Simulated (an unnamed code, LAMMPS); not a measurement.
# Which site? Ge in place of Si in amorphous 63SiO2-37Rb2O (mol %) (105 atoms), part 2 of 3

At which site of amorphous 63SiO2-37Rb2O (mol %) (105 atoms) does Ge in place of Si cost least, and what about the site decides it?

unnamed code; Kohn-Sham DFT, PBE, PAW (set soft_2), plane waves.

The cell: 22 Si, 26 Rb and 57 O. The quench rate of 30 K/ps far exceeds what a furnace or splat quench reaches. The network of bonds at the start is that of the classical potential that made the cell. Sampling is at Γ alone, for a cell whose shortest periodic width is 12 Å.

So far. Step 2 (Single point at the start): The r.m.s. force at the start is 0.62 eV/Å.

## Step 3: Relaxation

With the cell held, the atoms are moved downhill towards a nearby minimum.

File input.yaml:

```yaml
crystal:
  lattice:
    - [12.14687, 0.0, 0.0]
    - [0.0, 12.14687, 0.0]
    - [0.0, 0.0, 12.14687]
  atoms:
    [... the 105 atom lines of step 2 ...]
kpoints:
  mp_grid: { grid: [1, 1, 1] }
hamiltonian:
  xc: pbe
scf:
  occupations: { method: fixed }
output:
  forces: true
relax:
  f_tol: 0.05
  max_steps: 120
```

Launch:

```console
dft run input.yaml --threads 8 --pin off --max-ram 15872MiB --backend cpu --events-out ev --progress --plain --runs-dir out
```

Numbers of over 12 decimals in the logs are rounded to 6 here.

What it wrote:

```text
[...]
Crystal: 105 atoms, lattice volume = 1792.228 Å³
Basis set: ecut = 420 eV, 35033 PW (Γ), exchange–correlation on 180×180×180 points (8 copies of the dense FFT grid, shifted against one another)
Bands: 437, of which v1, the nominal top of the filled ones, is band 332 counted from 1 (331 counted from 0)
Symmetry: 1 space group operations
[...]
k-points: 1
[...]
SCF iter   1: F=—  HF=-131382.560862 eV  |F-HF|=—  |Δ(HF+E_count)|=         —  Δρ=2.04e-3  dr2=1.12e-1  ethr=1.77e-3  ⟨swp⟩=5.0  Hψ=1481  notcnv=0  defer=102
[...]
SCF iter   6: F=-131382.550222 eV  HF=-131382.550215 eV  |F-HF|=7.04e-6  |Δ(HF+E_count)|=   8.80e-6  Δρ=2.79e-5  dr2=1.48e-5  ethr=9.41e-9  ⟨swp⟩=2.0  Hψ=1412  notcnv=0
SCF 1 converged in 6 iterations: F = -131382.550222 eV  dr2 = 1.48e-5
[...]
relax step   1: F+E_penalty+E_count = -131382.55022174 eV  Δ(F+E_penalty+E_count) = +0.000e0 eV  max|allowed force component| = 1.900e0 eV/Å  Δτ_max = 0.0000 Å  (6 SCF iters, dr2 threshold 6.25e-5 eV, accepted)
[... from here on, the SCF cycles and remarks between the steps are left out ...]
relax step   2: F+E_penalty+E_count = -131385.08261517 eV  Δ(F+E_penalty+E_count) = -2.532e0 eV  max|allowed force component| = 1.225e0 eV/Å  Δτ_max = 0.1959 Å  (7 SCF iters, dr2 threshold 1.00e-4 eV, accepted)
relax step   3: F+E_penalty+E_count = -131386.19223565 eV  Δ(F+E_penalty+E_count) = -1.110e0 eV  max|allowed force component| = 8.093e-1 eV/Å  Δτ_max = 0.1926 Å  (7 SCF iters, dr2 threshold 9.38e-5 eV, accepted)
relax step   4: F+E_penalty+E_count = -131386.76403614 eV  Δ(F+E_penalty+E_count) = -5.718e-1 eV  max|allowed force component| = 5.731e-1 eV/Å  Δτ_max = 0.1918 Å  (7 SCF iters, dr2 threshold 1.00e-4 eV, accepted)
relax step   5: F+E_penalty+E_count = -131387.11140053 eV  Δ(F+E_penalty+E_count) = -3.474e-1 eV  max|allowed force component| = 3.881e-1 eV/Å  Δτ_max = 0.1920 Å  (6 SCF iters, dr2 threshold 1.00e-4 eV, accepted)
relax step   6: F+E_penalty+E_count = -131387.36572219 eV  Δ(F+E_penalty+E_count) = -2.543e-1 eV  max|allowed force component| = 2.531e-1 eV/Å  Δτ_max = 0.1949 Å  (6 SCF iters, dr2 threshold 6.91e-5 eV, accepted)
relax step   7: F+E_penalty+E_count = -131387.55752173 eV  Δ(F+E_penalty+E_count) = -1.918e-1 eV  max|allowed force component| = 2.014e-1 eV/Å  Δτ_max = 0.1947 Å  (7 SCF iters, dr2 threshold 2.72e-5 eV, accepted)
relax step   8: F+E_penalty+E_count = -131387.71311603 eV  Δ(F+E_penalty+E_count) = -1.556e-1 eV  max|allowed force component| = 1.540e-1 eV/Å  Δτ_max = 0.2000 Å  (7 SCF iters, dr2 threshold 1.72e-5 eV, accepted)
relax step   9: F+E_penalty+E_count = -131387.82993412 eV  Δ(F+E_penalty+E_count) = -1.168e-1 eV  max|allowed force component| = 1.407e-1 eV/Å  Δτ_max = 0.1949 Å  (7 SCF iters, dr2 threshold 1.39e-5 eV, accepted)
relax step  10: F+E_penalty+E_count = -131387.95767136 eV  Δ(F+E_penalty+E_count) = -1.277e-1 eV  max|allowed force component| = 1.248e-1 eV/Å  Δτ_max = 0.2000 Å  (7 SCF iters, dr2 threshold 1.16e-5 eV, accepted)
relax step  11: F+E_penalty+E_count = -131388.04027243 eV  Δ(F+E_penalty+E_count) = -8.260e-2 eV  max|allowed force component| = 2.313e-1 eV/Å  Δτ_max = 0.1948 Å  (7 SCF iters, dr2 threshold 1.23e-5 eV, accepted)
relax step  12: F+E_penalty+E_count = -131388.04586883 eV  Δ(F+E_penalty+E_count) = -5.596e-3 eV  max|allowed force component| = 2.529e-1 eV/Å  Δτ_max = 0.1994 Å  (7 SCF iters, dr2 threshold 4.21e-5 eV, accepted)
relax step  13: F+E_penalty+E_count = -131388.17338266 eV  Δ(F+E_penalty+E_count) = -1.275e-1 eV  max|allowed force component| = 2.073e-1 eV/Å  Δτ_max = 0.2000 Å  (7 SCF iters, dr2 threshold 6.40e-5 eV, accepted)
relax step  14: F+E_penalty+E_count = -131388.23708702 eV  Δ(F+E_penalty+E_count) = -6.370e-2 eV  max|allowed force component| = 1.034e-1 eV/Å  Δτ_max = 0.2000 Å  (7 SCF iters, dr2 threshold 2.89e-5 eV, accepted)
relax step  15: F+E_penalty+E_count = -131388.25985471 eV  Δ(F+E_penalty+E_count) = -2.277e-2 eV  max|allowed force component| = 3.198e-1 eV/Å  Δτ_max = 0.1951 Å  (8 SCF iters, dr2 threshold 2.66e-6 eV, accepted)
relax step  16: F+E_penalty+E_count = -131388.27827285 eV  Δ(F+E_penalty+E_count) = -1.842e-2 eV  max|allowed force component| = 1.548e-1 eV/Å  Δτ_max = 0.0449 Å  (5 SCF iters, dr2 threshold 2.54e-5 eV, accepted)
relax step  17: F+E_penalty+E_count = -131388.31762399 eV  Δ(F+E_penalty+E_count) = -3.935e-2 eV  max|allowed force component| = 1.460e-1 eV/Å  Δτ_max = 0.2000 Å  (8 SCF iters, dr2 threshold 5.61e-6 eV, accepted)
relax step  18: F+E_penalty+E_count = -131388.32889072 eV  Δ(F+E_penalty+E_count) = -1.127e-2 eV  max|allowed force component| = 9.710e-2 eV/Å  Δτ_max = 0.0558 Å  (7 SCF iters, dr2 threshold 4.99e-6 eV, accepted)
relax step  19: F+E_penalty+E_count = -131388.33379612 eV  Δ(F+E_penalty+E_count) = -4.905e-3 eV  max|allowed force component| = 2.136e-1 eV/Å  Δτ_max = 0.1973 Å  (8 SCF iters, dr2 threshold 4.17e-6 eV, accepted)
[...]
relax step  23: F+E_penalty+E_count = -131388.54776767 eV  Δ(F+E_penalty+E_count) = -5.903e-2 eV  max|allowed force component| = 9.067e-2 eV/Å  Δτ_max = 0.2000 Å  (7 SCF iters, dr2 threshold 1.70e-5 eV, accepted)
relax step  24: F+E_penalty+E_count = -131388.56964417 eV  Δ(F+E_penalty+E_count) = -2.188e-2 eV  max|allowed force component| = 1.554e-1 eV/Å  Δτ_max = 0.1069 Å  (9 SCF iters, accepted)
relax step  25: F+E_penalty+E_count = -131388.62125531 eV  Δ(F+E_penalty+E_count) = -5.161e-2 eV  max|allowed force component| = 1.506e-1 eV/Å  Δτ_max = 0.2000 Å  (7 SCF iters, dr2 threshold 5.85e-6 eV, accepted)
relax step  26: F+E_penalty+E_count = -131388.59449958 eV  Δ(F+E_penalty+E_count) = +2.676e-2 eV  max|allowed force component| = 3.549e-1 eV/Å  Δτ_max = 0.2000 Å  (7 SCF iters, dr2 threshold 2.13e-5 eV, rejected (line search))
relax step  27: F+E_penalty+E_count = -131388.65144278 eV  Δ(F+E_penalty+E_count) = -3.019e-2 eV  max|allowed force component| = 7.723e-2 eV/Å  Δτ_max = 0.1000 Å  (9 SCF iters, accepted)
relax step  28: F+E_penalty+E_count = -131388.66871897 eV  Δ(F+E_penalty+E_count) = -1.728e-2 eV  max|allowed force component| = 6.472e-2 eV/Å  Δτ_max = 0.0959 Å  (9 SCF iters, accepted)
relax step  29: F+E_penalty+E_count = -131388.67420570 eV  Δ(F+E_penalty+E_count) = -5.487e-3 eV  max|allowed force component| = 1.424e-1 eV/Å  Δτ_max = 0.1463 Å  (9 SCF iters, accepted)
relax step  30: F+E_penalty+E_count = -131388.68444064 eV  Δ(F+E_penalty+E_count) = -1.023e-2 eV  max|allowed force component| = 1.220e-1 eV/Å  Δτ_max = 0.0610 Å  (6 SCF iters, dr2 threshold 1.42e-5 eV, accepted)
relax step  31: F+E_penalty+E_count = -131388.70695384 eV  Δ(F+E_penalty+E_count) = -2.251e-2 eV  max|allowed force component| = 1.515e-1 eV/Å  Δτ_max = 0.2000 Å  (7 SCF iters, dr2 threshold 1.09e-5 eV, accepted)
relax step  32: F+E_penalty+E_count = -131388.74049948 eV  Δ(F+E_penalty+E_count) = -3.355e-2 eV  max|allowed force component| = 1.204e-1 eV/Å  Δτ_max = 0.1388 Å  (7 SCF iters, dr2 threshold 1.69e-5 eV, accepted)
relax step  33: F+E_penalty+E_count = -131388.75972497 eV  Δ(F+E_penalty+E_count) = -1.923e-2 eV  max|allowed force component| = 1.809e-1 eV/Å  Δτ_max = 0.1393 Å  (7 SCF iters, dr2 threshold 9.16e-6 eV, accepted)
relax step  34: F+E_penalty+E_count = -131388.77966284 eV  Δ(F+E_penalty+E_count) = -1.994e-2 eV  max|allowed force component| = 2.346e-1 eV/Å  Δτ_max = 0.1257 Å  (6 SCF iters, dr2 threshold 2.07e-5 eV, accepted)
relax step  35: F+E_penalty+E_count = -131388.80674726 eV  Δ(F+E_penalty+E_count) = -2.708e-2 eV  max|allowed force component| = 3.084e-1 eV/Å  Δτ_max = 0.1949 Å  (6 SCF iters, dr2 threshold 5.51e-5 eV, accepted)
relax step  36: F+E_penalty+E_count = -131388.81925875 eV  Δ(F+E_penalty+E_count) = -1.251e-2 eV  max|allowed force component| = 4.748e-1 eV/Å  Δτ_max = 0.1877 Å  (6 SCF iters, dr2 threshold 9.51e-5 eV, accepted)
relax step  37: F+E_penalty+E_count = -131388.85712159 eV  Δ(F+E_penalty+E_count) = -3.786e-2 eV  max|allowed force component| = 2.540e-1 eV/Å  Δτ_max = 0.2000 Å  (6 SCF iters, dr2 threshold 1.00e-4 eV, accepted)
relax step  38: F+E_penalty+E_count = -131388.89483019 eV  Δ(F+E_penalty+E_count) = -3.771e-2 eV  max|allowed force component| = 1.633e-1 eV/Å  Δτ_max = 0.2000 Å  (7 SCF iters, dr2 threshold 1.85e-5 eV, accepted)
relax step  39: F+E_penalty+E_count = -131388.90802800 eV  Δ(F+E_penalty+E_count) = -1.320e-2 eV  max|allowed force component| = 1.378e-1 eV/Å  Δτ_max = 0.0655 Å  (7 SCF iters, dr2 threshold 7.63e-6 eV, accepted)
relax step  40: F+E_penalty+E_count = -131388.88123318 eV  Δ(F+E_penalty+E_count) = +2.679e-2 eV  max|allowed force component| = 1.641e-1 eV/Å  Δτ_max = 0.2000 Å  (8 SCF iters, dr2 threshold 7.85e-6 eV, rejected (line search))
relax step  41: F+E_penalty+E_count = -131388.92383260 eV  Δ(F+E_penalty+E_count) = -1.580e-2 eV  max|allowed force component| = 5.392e-2 eV/Å  Δτ_max = 0.0870 Å  (9 SCF iters, accepted)
relax step  42: F+E_penalty+E_count = -131388.91445065 eV  Δ(F+E_penalty+E_count) = +9.382e-3 eV  max|allowed force component| = 1.345e-1 eV/Å  Δτ_max = 0.1000 Å  (9 SCF iters, rejected (line search))
relax step  43: F+E_penalty+E_count = -131388.92961385 eV  Δ(F+E_penalty+E_count) = -5.781e-3 eV  max|allowed force component| = 5.266e-2 eV/Å  Δτ_max = 0.0478 Å  (9 SCF iters, accepted)
relax step  44: F+E_penalty+E_count = -131388.93089209 eV  Δ(F+E_penalty+E_count) = -1.278e-3 eV  max|allowed force component| = 2.989e-2 eV/Å  Δτ_max = 0.0150 Å  (7 SCF iters, accepted)
SCF converged after 7 iterations
Free energy (F): -131388.930892 eV
[...]
Internal energy: -131388.930892 eV  (E = F + TS)
E sigma→0 (E₀):  -131388.930892 eV
Fermi energy:    5.012692 eV
[...]
--- Forces (eV/Å), atoms counted from 1 ---
  atom   1  Si    -0.00922664     0.01253035     0.00141516
  atom   2  Si    -0.00826981    -0.00053847     0.01725938
  atom   3  Si     0.00093280    -0.01094419    -0.00809919
  atom   4  Si    -0.01006677     0.00724053    -0.01162057
  atom   5  Si     0.01154482    -0.00095107     0.00532100
  atom   6  Si    -0.00798711     0.00824889    -0.00780642
  atom   7  Si    -0.01135837    -0.00180838    -0.00012807
  atom   8  Si    -0.01479336     0.00482572    -0.00373308
  atom   9  Si     0.01489008    -0.01400438     0.00111284
  atom  10  Si     0.01362247    -0.00436381     0.00476442
  atom  11  Si     0.00634455     0.00821001     0.01116111
  atom  12  Si    -0.02390041     0.00866325    -0.02988708
  atom  13  Si    -0.00828032    -0.01292581    -0.01514678
  atom  14  Si     0.00770998    -0.00784553     0.01254060
[...]
atom 104  O      0.00465969    -0.00058591    -0.00090864
  atom 105  O      0.00835420     0.00008658     0.00740777
  max |Σ_I F_I| component: 2.08e-5 eV/Å
--- Relaxed structure (44 steps of the walk, 41 accepted, 0 SCFs on fresh bases) ---
  F+E_penalty+E_count = -131388.93089209 eV   max|allowed force component| = 2.989e-2 eV/Å
  atoms:
    - { symbol: Si, position: [0.264010, 0.412137, 0.215501] }
    - { symbol: Si, position: [0.169209, 0.663040, 0.848651] }
    - { symbol: Si, position: [0.694852, 0.097432, 0.720071] }
    - { symbol: Si, position: [0.858534, -0.0064262, 0.891501] }
[...]
- { symbol: O, position: [0.811765, 0.071489, 0.790220] }
```

It took 6.7 min on 8 threads of Arm Neoverse V1, shared host; peak memory 2.3 GiB; 51 min of CPU time.

The relaxation converged after 44 steps, 6.38 eV below its start, with a largest force component of 0.030 eV/Å.

## Step 4: Single point at the relaxed geometry

The electronic structure is read at the final geometry, in a run of its own.

File input.yaml:

```yaml
crystal:
  lattice:
    - [12.14687, 0.0, 0.0]
    - [0.0, 12.14687, 0.0]
    - [0.0, 0.0, 12.14687]
  atoms:
    - { symbol: Si, position: [0.26401, 0.41214, 0.2155] }
    - { symbol: Si, position: [0.16921, 0.66304, 0.84865] }
    - { symbol: Si, position: [0.69485, 0.09743, 0.72007] }
    - { symbol: Si, position: [0.85853, 0.99357, 0.8915] }
    - { symbol: Si, position: [0.17362, 0.04826, 0.69198] }
    - { symbol: Si, position: [0.73694, 0.65171, 0.69089] }
    [... 93 atom lines left out ...]
    - { symbol: O, position: [0.64575, 0.59238, 0.76471] }
    - { symbol: O, position: [0.68596, 0.9084, 0.45936] }
    - { symbol: O, position: [0.6642, 0.97106, 0.6735] }
    - { symbol: O, position: [0.7895, 0.57592, 0.58987] }
    - { symbol: O, position: [0.92747, 0.8868, 0.84343] }
    - { symbol: O, position: [0.81176, 0.07149, 0.79022] }
kpoints:
  mp_grid: { grid: [1, 1, 1] }
hamiltonian:
  xc: pbe
scf:
  occupations: { method: fixed }
output:
  forces: true
  stress: true
  populations: true
  dos:
    method: { smearing: { sigma: 0.15 } }
    de: 0.1
    projected: { site_lists: { O: [O], Rb: [Rb], Si: [Si] } }
  eigenvalues: true
  write_density: true
  write_potential: true
  volumetric_format: npy
```

What it wrote:

```text
[...]
Crystal: 105 atoms, lattice volume = 1792.228 Å³
Basis set: ecut = 420 eV, 35033 PW (Γ), exchange–correlation on 180×180×180 points (8 copies of the dense FFT grid, shifted against one another)
Bands: 437, of which v1, the nominal top of the filled ones, is band 332 counted from 1 (331 counted from 0)
Symmetry: 1 space group operations
[...]
k-points: 1
[...]
SCF iter   1: F=—  HF=-131388.922931 eV  |F-HF|=—  |Δ(HF+E_count)|=         —  Δρ=1.55e-3  dr2=6.40e-2  ethr=1.77e-3  ⟨swp⟩=5.0  Hψ=1634  notcnv=0  defer=103
[...]
SCF iter   9: F=-131388.930885 eV  HF=-131388.930885 eV  |F-HF|=2.65e-8  |Δ(HF+E_count)|=   6.87e-8  Δρ=1.67e-6  dr2=6.22e-8  ethr=1.51e-11  ⟨swp⟩=20.0  Hψ=4364  notcnv=0
SCF 1 converged in 9 iterations: F = -131388.930885 eV  dr2 = 6.22e-8
[...]
SCF converged after 9 iterations
Free energy (F): -131388.930885 eV
[...]
Internal energy: -131388.930885 eV  (E = F + TS)
E sigma→0 (E₀):  -131388.930885 eV
Fermi energy:    5.012840 eV
[...]
--- Forces (eV/Å), atoms counted from 1 ---
  atom   1  Si    -0.01069798     0.00885344     0.00121436
  atom   2  Si    -0.00918731     0.00200258     0.01808930
  atom   3  Si     0.00138905    -0.01040168    -0.00688487
  atom   4  Si    -0.00906276     0.00933496    -0.01183830
  atom   5  Si     0.01212492    -0.00183509     0.00547652
  atom   6  Si    -0.01000847     0.00592997    -0.00726882
  atom   7  Si    -0.01077853    -0.00187711     0.00091299
  atom   8  Si    -0.01520465     0.00648361    -0.00199432
  atom   9  Si     0.01361664    -0.01570298     0.00197403
  atom  10  Si     0.01515216    -0.00329632     0.00404153
  atom  11  Si     0.00759694     0.01026728     0.01217157
  atom  12  Si    -0.02277749     0.00927791    -0.03193450
  atom  13  Si    -0.00747259    -0.01307982    -0.01518343
  atom  14  Si     0.00301645    -0.00990445     0.01432246
[...]
atom 104  O      0.00371259     0.00160883     0.00090970
  atom 105  O      0.00961020    -0.00108051     0.00843830
  max |Σ_I F_I| component: 1.48e-5 eV/Å
--- Stress (GPa, compression-positive) ---
        3.887540      -0.060514       0.413202
       -0.060514       2.204991       1.178438
        0.413202       1.178436       3.123261
  P = ⅓ Tr σ = 3.0719 GPa (30.719 kbar)
--- Band table (eV) ---
[...]
--- Löwdin populations: 105 sites ---
  site symbol       q [e]
     0     Si      2.3823
     1     Si      2.3565
     2     Si      2.4701
[...]
104      O      6.8284
  spilling = 0.010734 (of n_electrons = 664.000000)
```

The job ended after 21 s (8 threads; peak memory 2.5 GiB).

Read from the output:

```yaml
free_energy: -131388.9309 eV
free_energy_per_atom: -1251.3232 eV/atom
scf_cycles: 9
pressure: 3.072 GPa
r_m_s_force_component: 0.00721 eV/Å
longest_force: 0.04031 eV/Å
fermi_energy: 5.013 eV
spacing_of_highest_filled_and_lowest_empty_level: 2.96 eV
spilling_of_the_projection: 0.01073
```

(Continued in part 3 of 3.)

[Logs are printed without paths, hosts, clocks, repeated set-up lines and the standing remarks that a program may print on its own settings, such as how far it seeks lower states.]

[Hosts, paths, dates, database ids (printed as entryN), source tags and the programs' standing remarks are cut or masked in the printed files.]
